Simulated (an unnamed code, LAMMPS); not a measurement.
# Amorphous Al2O3 (175 atoms) in motion, part 2 of 2

How do the atoms of amorphous Al2O3 (175 atoms) move, and what local order do they keep?

unnamed code; Kohn-Sham DFT, RPBE, PAW (set soft_2), plane waves.

The cell: 70 Al and 105 O. The quench rate of 50 K/ps far exceeds what a furnace or splat quench reaches. The network of bonds at the start is that of the classical potential that made the cell. The Brillouin zone is sampled at Γ only, in a cell whose shortest periodic width is 12 Å.

So far. Step 3 (Dynamics started at 300 K): Over the second half of 84 fs the temperature averages 413 K with swings of 14 K r.m.s. The conserved energy stays within 0.081 meV/atom, peak to peak. From first frame to last O has the largest mean square displacement, 0.061 Å² at the end; the farthest move is 0.61 Å. The mean temperature of 413 K lies well off the 300 K of the input, so the thermostat hasn't yet brought the run to equilibrium.

## Step 4: Distances and neighbours late in the run

The g(r) is a mean over the second half; what follows it is taken at the last frame.

Density 3.33 g/cm³, 10.16 Å³ an atom.

Mean of 16 frames. g(r), total and by pair (bins of 0.1 Å):

```
r (Å)  total   O-O  O-Al  Al-Al
 1.55   0.00  0.00  0.01   0.00
 1.65   0.67  0.00  1.39   0.00
 1.75   3.71  0.00  7.73   0.00
 1.85   2.88  0.00  6.00   0.00
 1.95   1.06  0.00  2.21   0.00
 2.05   0.33  0.00  0.68   0.00
 2.15   0.17  0.00  0.35   0.00
 2.25   0.12  0.03  0.23   0.00
 2.35   0.17  0.24  0.17   0.04
 2.45   0.56  1.28  0.16   0.15
 2.55   0.88  2.04  0.19   0.36
 2.65   1.17  2.59  0.18   0.94
 2.75   1.37  2.93  0.26   1.20
 2.85   1.48  2.79  0.35   1.95
 2.95   1.45  2.44  0.38   2.46
 3.05   1.24  1.61  0.52   2.57
 3.15   1.15  1.19  0.67   2.49
 3.25   1.04  0.74  0.87   2.19
 3.35   1.01  0.56  1.05   1.90
 3.45   0.90  0.57  1.13   0.99
 3.55   0.96  0.68  1.25   0.77
 3.65   0.86  0.56  1.13   0.73
 3.75   0.87  0.52  1.20   0.70
 3.85   0.94  0.51  1.39   0.57
 3.95   1.00  0.59  1.43   0.66
 4.05   0.93  0.52  1.33   0.65
 4.15   1.02  0.55  1.52   0.55
 4.25   1.05  0.56  1.56   0.58
 4.35   1.05  0.63  1.55   0.50
 4.45   0.98  0.84  1.21   0.62
 4.55   1.03  1.05  1.04   0.94
 4.65   1.05  1.22  0.96   0.96
 4.75   0.97  1.15  0.81   1.04
 4.85   0.95  1.33  0.70   0.85
 4.95   0.99  1.47  0.61   1.08
 5.05   1.07  1.54  0.65   1.28
 5.15   1.04  1.42  0.64   1.38
 5.25   1.01  1.37  0.65   1.28
 5.35   0.95  1.24  0.70   1.04
 5.45   0.94  1.14  0.76   1.05
 5.55   1.08  1.19  0.92   1.31
 5.65   1.05  1.11  0.90   1.38
 5.75   0.94  0.87  0.92   1.18
 5.85   1.02  0.93  1.06   1.12
```

Bonds by pair of elements; cutoffs follow the first minimum of g(r), held within bounds set by covalent radii, and pairs that aren't listed don't count as bonded:

```csv
pair A-B,cutoff (Å),bonds,mean length (Å),spread (Å),shortest (Å),B about A,A about B
O-Al,2.43,328,1.85,0.133,1.63,3.12,4.69
```

How many atoms have how many bonded neighbours:

```csv
element,mean,2,3,4,5,6
Al,4.69,0,0,30,32,8
O,3.12,8,77,19,1,0
```

Bond angles (no mean is given where the spread exceeds 20°):

```
  angle  count  mean (°)  spread (°)
 O-Al-O    620         -           -
Al-O-Al    363       114        18.9
```

Oxygen atoms by the number of network formers (Si, P, Ge, B, Al, As, Ga) bound to them:

```
network formers bound to O  O atoms  per cent
                         0        0         0
                         1        0         0
                         2        8       7.6
                         3       77      73.3
                         4       19      18.1
                         5        1         1
```

Network units: each former by its oxygen neighbours and how many of them bridge to another former:

```
former  O neighbours  bridging O  atoms
    Al             4           4     30
    Al             5           5     32
    Al             6           6      8
```

Bond length by coordination (bonds to H left out):

```
element  coordination  atoms  mean bond length (Å)
     Al             4     30                  1.76
     Al             5     32                  1.89
     Al             6      8                  1.93
      O             2      8                  1.73
      O             3     77                  1.82
      O             4     19                  1.95
      O             5      1                  2.04
```

Rings of the network by King's shortest-path rule, up to 12 atoms, one path for each pair of neighbours; H, halogens, alkali and alkaline-earth atoms are left out, and the last column divides by all other atoms, bonded or not:

| ring size (atoms) | rings | per network atom |
| --- | --- | --- |
| 4 | 65 | 0.371 |
| 6 | 139 | 0.794 |
| 8 | 167 | 0.954 |
| 10 | 12 | 0.069 |

For some of the pairs, g(r) has its first main peak near 2.8 Å (O-O) and 1.8 Å (O-Al). With the cutoffs above, 46 % of Al atoms have 5 and 73 % of O atoms have 3 bonded neighbours. 8 % of the oxygens bridge two formers (Al) and 0 % are non-bridging; 73 % join three; 18 % join four; 1 % join five. The commonest Al unit has 5 oxygens, 5 of them shared with other formers (32 of 70 atoms). Bonds at O atoms with 2 neighbours average 1.73 Å, against 1.95 Å at those with 4. Rings of 8 atoms are the most common (44 % of those counted); sizes run from 4 to 10.

## Step 5: Single point at the last frame

The last frame is solved again with fuller output, to read the electronic structure of a thermally displaced geometry.

input.yaml

```yaml
crystal:
  lattice:
    - [12.11643, 0.0, 0.0]
    - [0.0, 12.11643, 0.0]
    - [0.0, 0.0, 12.11643]
  atoms:
    - { symbol: Al, position: [0.23038, 0.68972, 0.78957] }
    - { symbol: Al, position: [0.14022, 0.72351, 0.54326] }
    - { symbol: Al, position: [0.76452, 0.16502, 0.45373] }
    - { symbol: Al, position: [0.83875, 0.76045, 0.57695] }
    - { symbol: Al, position: [0.4288, 0.55623, 0.23491] }
    - { symbol: Al, position: [0.96943, 0.14706, 0.22765] }
    - { symbol: Al, position: [0.54459, 0.69594, 0.06775] }
    - { symbol: Al, position: [0.16872, 0.39293, 0.74107] }
    - { symbol: Al, position: [0.09445, 0.15998, 0.79612] }
    - { symbol: Al, position: [0.70522, 0.62469, 0.29721] }
    - { symbol: Al, position: [0.17446, 0.0008, 0.56035] }
    - { symbol: Al, position: [0.54241, 0.22388, 0.15727] }
    - { symbol: Al, position: [0.35524, 0.17364, 0.46612] }
    - { symbol: Al, position: [0.00788, 0.7469, 0.75944] }
    - { symbol: Al, position: [0.32865, 0.62298, 0.41508] }
    - { symbol: Al, position: [0.63969, 0.3991, 0.36407] }
    - { symbol: Al, position: [0.06846, 0.01647, 0.99873] }
    - { symbol: Al, position: [0.16539, 0.58516, 0.20316] }
    - { symbol: Al, position: [0.00886, 0.57814, 0.41501] }
    - { symbol: Al, position: [0.72991, 0.87233, 0.38177] }
    - { symbol: Al, position: [0.998, 0.77756, 0.98072] }
    - { symbol: Al, position: [0.29435, 0.61867, 0.0372] }
    - { symbol: Al, position: [0.65432, 0.45826, 0.12743] }
    - { symbol: Al, position: [0.41146, 0.33805, 0.33062] }
    - { symbol: Al, position: [0.59883, 0.02423, 0.93942] }
    - { symbol: Al, position: [0.47143, 0.43781, 0.54233] }
    - { symbol: Al, position: [0.7569, 0.34143, 0.60745] }
    - { symbol: Al, position: [0.35709, 0.24082, 0.77098] }
    - { symbol: Al, position: [0.93845, 0.33236, 0.79915] }
    - { symbol: Al, position: [0.98711, 0.56548, 0.94123] }
    - { symbol: Al, position: [0.52355, 0.43595, 0.95437] }
    - { symbol: Al, position: [0.94386, 0.66999, 0.19127] }
    [... 137 atom lines left out ...]
    - { symbol: O, position: [0.2847, 0.28918, 0.38363] }
    - { symbol: O, position: [0.47129, 0.75888, 0.93858] }
    - { symbol: O, position: [0.45322, 0.14732, 0.70972] }
    - { symbol: O, position: [0.77217, 0.47573, 0.04253] }
    - { symbol: O, position: [0.43716, 0.28501, 0.52505] }
    - { symbol: O, position: [0.50345, 0.44039, 0.3896] }
kpoints:
  mp_grid: { grid: [1, 1, 1] }
hamiltonian:
  xc: rpbe
scf:
  occupations: { method: gaussian, width: 0.025 }
output:
  forces: true
  stress: true
  populations: true
  dos:
    method: { smearing: { sigma: 0.1 } }
    de: 0.1
    projected: { site_lists: { Al: [Al], O: [O] } }
  eigenvalues: true
  write_density: true
  write_potential: true
  volumetric_format: npy
  elf: true
```

Command:

```console
$ dft run input.yaml --threads 4 --pin off --max-ram 8192MiB --backend cpu --events-out ev --progress --plain --runs-dir out
```

Numbers of over 12 decimals in the logs are rounded to 6 here.

The program printed:

```text
[...]
Crystal: 175 atoms, lattice volume = 1778.787 Å³
Basis set: ecut = 420 eV, 34697 PW (Γ), exchange–correlation on 162×162×162 points (8 copies of the dense FFT grid, shifted against one another)
Bands: 595, of which v1, the nominal top of the filled ones, is band 420 counted from 1 (419 counted from 0)
Symmetry: 1 space group operations
[...]
k-points: 1
[...]
SCF iter   1: F=—  HF=-97809.852815 eV  |F-HF|=—  |Δ(HF+E_count)|=         —  Δρ=4.78e-3  dr2=4.47e-1  ethr=1.77e-3  ⟨swp⟩=6.0  Hψ=2672  notcnv=0  defer=81
[...]
SCF iter  10: F=-97809.790859 eV  HF=-97809.790859 eV  |F-HF|=1.06e-8  |Δ(HF+E_count)|=   3.81e-8  Δρ=1.51e-6  dr2=3.13e-8  ethr=1.19e-11  ⟨swp⟩=20.0  Hψ=5042  notcnv=0
SCF 1 converged in 10 iterations: F = -97809.790859 eV  dr2 = 3.13e-8
[...]
SCF converged after 10 iterations
Free energy (F): -97809.790859 eV
[...]
Internal energy: -97809.790859 eV  (E = F + TS)
E sigma→0 (E₀):  -97809.790859 eV
Fermi energy:    8.255041 eV
[...]
--- Forces (eV/Å), atoms counted from 1 ---
  atom   1  Al    -0.64729355     0.22345724     0.58056029
  atom   2  Al    -0.70489956     0.99458515     0.47210946
  atom   3  Al     1.72509984    -0.26429649     1.76594968
  atom   4  Al     0.65576846     0.46131700    -0.37491911
  atom   5  Al     0.43310063    -1.00871387     0.44692228
  atom   6  Al    -0.49974774     0.19747454    -0.46817177
  atom   7  Al    -0.34602510    -0.34190894    -0.38458730
  atom   8  Al    -1.49990527    -0.29201510     0.49730011
  atom   9  Al    -1.63667294    -0.76330582     0.95887240
  atom  10  Al    -0.99471393    -0.61484800     0.49529348
  atom  11  Al     0.37661745     1.45478757    -1.65086741
  atom  12  Al    -0.49957918    -0.01192143    -1.80878333
  atom  13  Al     0.06497908    -0.34264839    -0.58895691
  atom  14  Al    -1.27757264    -0.89433463    -1.36509189
[...]
atom 174  O      0.20357853     1.18245315     0.28583127
  atom 175  O     -0.53029583    -0.50541044     0.82908435
  max |Σ_I F_I| component: 1.64e-4 eV/Å
--- Stress (GPa, compression-positive) ---
       14.477067       0.020687      -1.007360
        0.020678      13.221868       0.210183
       -1.007356       0.210194      14.334514
  P = ⅓ Tr σ = 14.0111 GPa (140.111 kbar)
--- Band table (eV) ---
[...]
--- Löwdin populations: 175 sites ---
  site symbol       q [e]
     0     Al      1.6914
     1     Al      1.6148
     2     Al      1.6985
[...]
174      O      6.8277
  spilling = 0.008471 (of n_electrons = 840.000000)
```

Run time: 41 s. Hardware: 4 threads of Intel Xeon Platinum 8259CL at 2.50GHz (Skylake/Cascade Lake), shared host; peak memory 2.8 GiB.

Numbers from this run:

| Quantity | Value |
| --- | --- |
| free energy | -97809.7909 eV |
| free energy per atom | -558.9131 eV/atom |
| SCF cycles | 10 |
| pressure | 14.01 GPa |
| r.m.s. force component | 0.8445 eV/Å |
| longest force | 3.368 eV/Å |
| Fermi energy | 8.255 eV |
| gap (highest filled to lowest empty level) | 3.861 eV |
| spilling of the projection | 0.008471 |

Neighbours are counted within 2.43 Å (O-Al), the cutoffs taken from the dynamics.

Length of the force by element and coordination:

```csv
element,coordination,atoms,mean length of the force (eV/Å),spread,least,most
Al,all,70,1.42,0.606,0.428,2.73
Al,4,30,1.56,0.548,0.428,2.41
Al,5,32,1.28,0.606,0.435,2.73
Al,6,8,1.48,0.680,0.713,2.48
O,all,105,1.27,0.601,0.178,3.37
O,2,8,1.06,0.560,0.178,2.01
O,3,77,1.29,0.629,0.243,3.37
O,4,19,1.28,0.474,0.757,2.79
O,5,1,0.694,0,0.694,0.694
```

Löwdin charges by element and coordination (they lack the spilled electrons, 0.041 e an atom on average):

| element | coordination | atoms | mean charge (e) | spread | least | most |
| --- | --- | --- | --- | --- | --- | --- |
| Al | all | 70 | 1.36 | 0.0351 | 1.29 | 1.43 |
| Al | 4 | 30 | 1.39 | 0.0306 | 1.32 | 1.43 |
| Al | 5 | 32 | 1.35 | 0.0193 | 1.32 | 1.39 |
| Al | 6 | 8 | 1.33 | 0.0232 | 1.29 | 1.36 |
| O | all | 105 | -0.841 | 0.0193 | -0.883 | -0.793 |
| O | 2 | 8 | -0.859 | 0.0193 | -0.883 | -0.834 |
| O | 3 | 77 | -0.845 | 0.0152 | -0.876 | -0.798 |
| O | 4 | 19 | -0.820 | 0.0149 | -0.841 | -0.793 |
| O | 5 | 1 | -0.797 | 0 | -0.797 | -0.797 |

States in the cell by windows of 1 eV, zero at the Fermi level; the larger projections on atomic orbitals stand beside the total:

```
from (eV)  to (eV)  total    O p  Al p  Al s
      -10       -9    7.2    5.4   0.5   1.1
       -9       -8   58.4   44.1   4.5   8.3
       -8       -7   71.0   54.7   8.7   5.4
       -7       -6   90.1   72.7  11.4   3.1
       -6       -5  101.8   87.7   9.5   1.8
       -5       -4  115.2  105.0   6.4   1.1
       -4       -3  115.9  109.3   3.5   0.6
       -3       -2   68.4   65.5   1.4   0.2
       -2       -1    2.2    2.1   0.0   0.0
       -1        1    0.0    0.0   0.0   0.0
        1        2    1.9    0.1   0.1   1.1
        2        3    0.1    0.0   0.0   0.1
        3        4   12.0    2.0   3.9   2.9
        4        5   29.1    4.8  13.0   4.8
```

Between -22 and -10 eV lie 210 more states.

The levels nearest the highest filled one (over half full), pooled over k-points and spins:

| level less the highest filled one (eV) | occupation |
| --- | --- |
| -0.279 | 2 |
| -0.253 | 2 |
| -0.185 | 2 |
| -0.126 | 2 |
| -0.0723 | 2 |
| 0 | 2 |
| 3.86 | 0 |
| 5.34 | 0 |
| 5.44 | 0 |
| 5.49 | 0 |
| 5.56 | 0 |
| 5.67 | 0 |

Valence density in the ac plane at fractional y = 0.160, with atoms of Al and O within 0.2 Å of it. It is the smooth field of the valence electrons, not physical close to the nuclei.

Ten steps, logarithmic in the rise over the least value, from '0' (0.0 e/Å³) to '9' (6.2 e/Å³), each cell a mean:
```
2211000001345542101245542112221122
3321100001468753102479974211221122
4432211001367753102479974211111123
3332222211245532101256643111111012
2211134443222333210112211112322111
2322246664222467642000000123432111
5554335553223589963100000012332223
7885322321112579863211110011221235
7886322221001245542223432111111135
4554335665210112221246775322232223
1222247997421122332346876322333211
0111247997521234554234554322333210
0122234555311235554212232111222100
0122212333321123433211233211221100
0111111244432112222222355532333210
1123322344432111233323578743355421
2346643233321002344323577643344432
2468753211100001233322344432233321
2457653100000111222223444322222211
3344432110013444222246887432333222
5654211121136886421247998532333334
8986312222246886421235786422333236
8985322222234554210012332111221246
5543111111223332100011111011111124
```
Columns run along a (12.1 Å), rows up along c (12.1 Å). Atoms in or near the plane, at fractional coordinates: Al at (0.76, 0.45), Al at (0.97, 0.23), Al at (0.09, 0.80), Al at (0.36, 0.47), Al at (0.89, 0.01), Al at (0.17, 0.13), O at (0.23, 0.54), O at (0.64, 0.91), O at (0.67, 0.14), O at (0.45, 0.71).

Electrostatic potential energy in the ac plane at fractional y = 0.160, with atoms of Al and O within 0.2 Å of it. With pseudopotentials it is smooth inside the atoms' cores, unlike the true potential.

Values in eV, 13 rows by 16 columns, each cell a mean:
```
 11  11  11  12  10  -2  -3  11  12   4  -6  10   8  -1  -4   4
  7   0   4  11  12   1  -1  12  12   0 -17   6  10  11  11  11
 -3  -1  -5   5   9   4   5   9  12  12  11  10  12  12  12  10
 -2  -5   2   4   9   5  -6 -23   4  10  11  12  12   6   2   7
-18  -6   5   9  11  10   7  -4  -4   0   8  11   8  -6  -6  -1
  9   6   3 -14  -4   5   6   4  -7  -4 -12   0   6   2  -1   6
 12  10   5  -9  -7  -5  -6   4   6   8   7  -4  -5   0  10  12
 11   4  -7  -6   1  -4  -4   7   6   5   7  -4  -4   0  10  11
  8   4  -5  -3   8  10   9   9   2  -1   4 -16   4   8   8   6
 -4 -10  -2   8  11  12  12  10   6   6   9   3   1   5  -1  -5
 -3   1  -5  -4   8  12   7   7  -3   0  -7  -6   2   6   0  -5
-16  -8  -4  -5   6   6 -21   0   0   3 -10  -6   9   5   2   3
 -8   3   5   7   8   1   1   9  10  11  12  12   7  -7  -4  -3
```
Columns run along a (12.1 Å; values clipped at the 3rd and 97th percentile), rows up along c (12.1 Å). Atoms in or near the plane, at fractional coordinates: Al at (0.76, 0.45), Al at (0.97, 0.23), Al at (0.09, 0.80), Al at (0.36, 0.47), Al at (0.89, 0.01), Al at (0.17, 0.13), O at (0.23, 0.54), O at (0.64, 0.91), O at (0.67, 0.14), O at (0.45, 0.71).

Mean Löwdin charges: Al +1.36, O -0.84 e (they miss 0.85 % of the electrons, so they add up to more than the cell's charge). The largest share in the top eV of filled states is O p (97 % of the projected weight), and in the lowest eV of empty states Al s (60 % of the projected weight).

Local excerpt of 8 atoms (numbers count through the whole input) about O92, picked at random; x, y, z are measured from there.

```csv
atom,x,y,z,distance (Å),bonds,Löwdin charge (e),Fx,Fy,Fz (eV/Å)
O92,0.00,0.00,0.00,0.00,3,-0.85,0.81,0.81,0.75
Al32,-0.30,-1.59,-0.71,1.76,4,1.39,-1.89,0.34,1.46
Al69,-0.85,1.40,-0.83,1.84,5,1.35,-0.49,-0.24,0.72
Al60,1.05,1.08,1.08,1.86,5,1.34,-0.68,0.06,0.88
O81,0.38,2.44,0.04,2.47,3,-0.84,-0.39,-0.08,0.34
O71,-1.18,0.34,-2.26,2.57,3,-0.84,1.70,0.49,-0.36
O108,0.85,-2.59,0.27,2.74,3,-0.86,0.12,-0.35,0.64
O91,-1.97,-1.99,-0.56,2.86,2,-0.88,0.84,-0.35,-0.01
```

The column of bonds counts only the pairs O-Al within 2.43 Å; other neighbours, such as metal atoms beside each other in a compound, aren't counted, and periodic images can show an atom twice.

## Step 6: Results

- mean temperature, second half: 413 K
- temperature swing, second half: 13.61 K
- slope of the conserved energy against time, by least squares: -0.1867 meV/atom/ps
- free energy per atom: -558.9131 eV/atom
- pressure: 14.01 GPa
- r.m.s. force component: 0.8445 eV/Å
- gap (highest filled to lowest empty level): 3.861 eV
- wall time of the 2 DFT runs: 18 min

In words: Over the second half of 84 fs the temperature averages 413 K with swings of 14 K r.m.s. The conserved energy stays within 0.081 meV/atom, peak to peak. The mean temperature of 413 K lies well off the 300 K of the input, so the thermostat hasn't yet brought the run to equilibrium. The count of bonds goes from 312 in the first frame to 328 in the last, by one set of cutoffs: 1 pairs passed out of them and 17 came within. The run spans 0.08 ps, too short for its means to be equilibrium values. With the cutoffs above, 46 % of Al atoms have 5 and 73 % of O atoms have 3 bonded neighbours. 8 % of the oxygens bridge two formers (Al) and 0 % are non-bridging; 73 % join three; 18 % join four; 1 % join five.

Between filled and empty levels lie 3.86 eV (at Γ alone); a semilocal functional tends to put such gaps too low. In a disordered cell it changes from sample to sample, and tail or defect levels can set it.

**Limits.** The network of bonds at the start is that of the classical potential that made the cell; in DFT 1 of its 312 bonded pairs passed out of the cutoffs and 17 came within them. The classical run held zero pressure, yet DFT finds 14 GPa in this frame, which points to a density or bond lengths far off those of this functional.

Against the measurements quoted at the start:

```
            quantity    measured   this cell  difference  method of the measurement
             density  3.05 g/cm³  3.33 g/cm³      +9.2 %   mass density measurement
number of O about Al        4.73        4.69      -0.9 %               27Al MAS NMR
```

The cell differs from the measured neighbour counts by up to 0.9 % and density by up to 9.2 %. The density was fixed when the cell was made, not found by DFT. The network comes from the model that made the cell; in DFT 1 of its 312 bonded pairs passed out of the cutoffs and 17 came within them. Our coordination numbers hang on a cutoff, and experiments count neighbours in their own ways.

[Logs are printed without paths, hosts, clocks, repeated set-up lines and the standing remarks that a program may print on its own settings, such as how far it seeks lower states.]

[Hosts, paths, dates, database ids (printed as entryN), source tags and the programs' standing remarks are cut or masked in the printed files.]
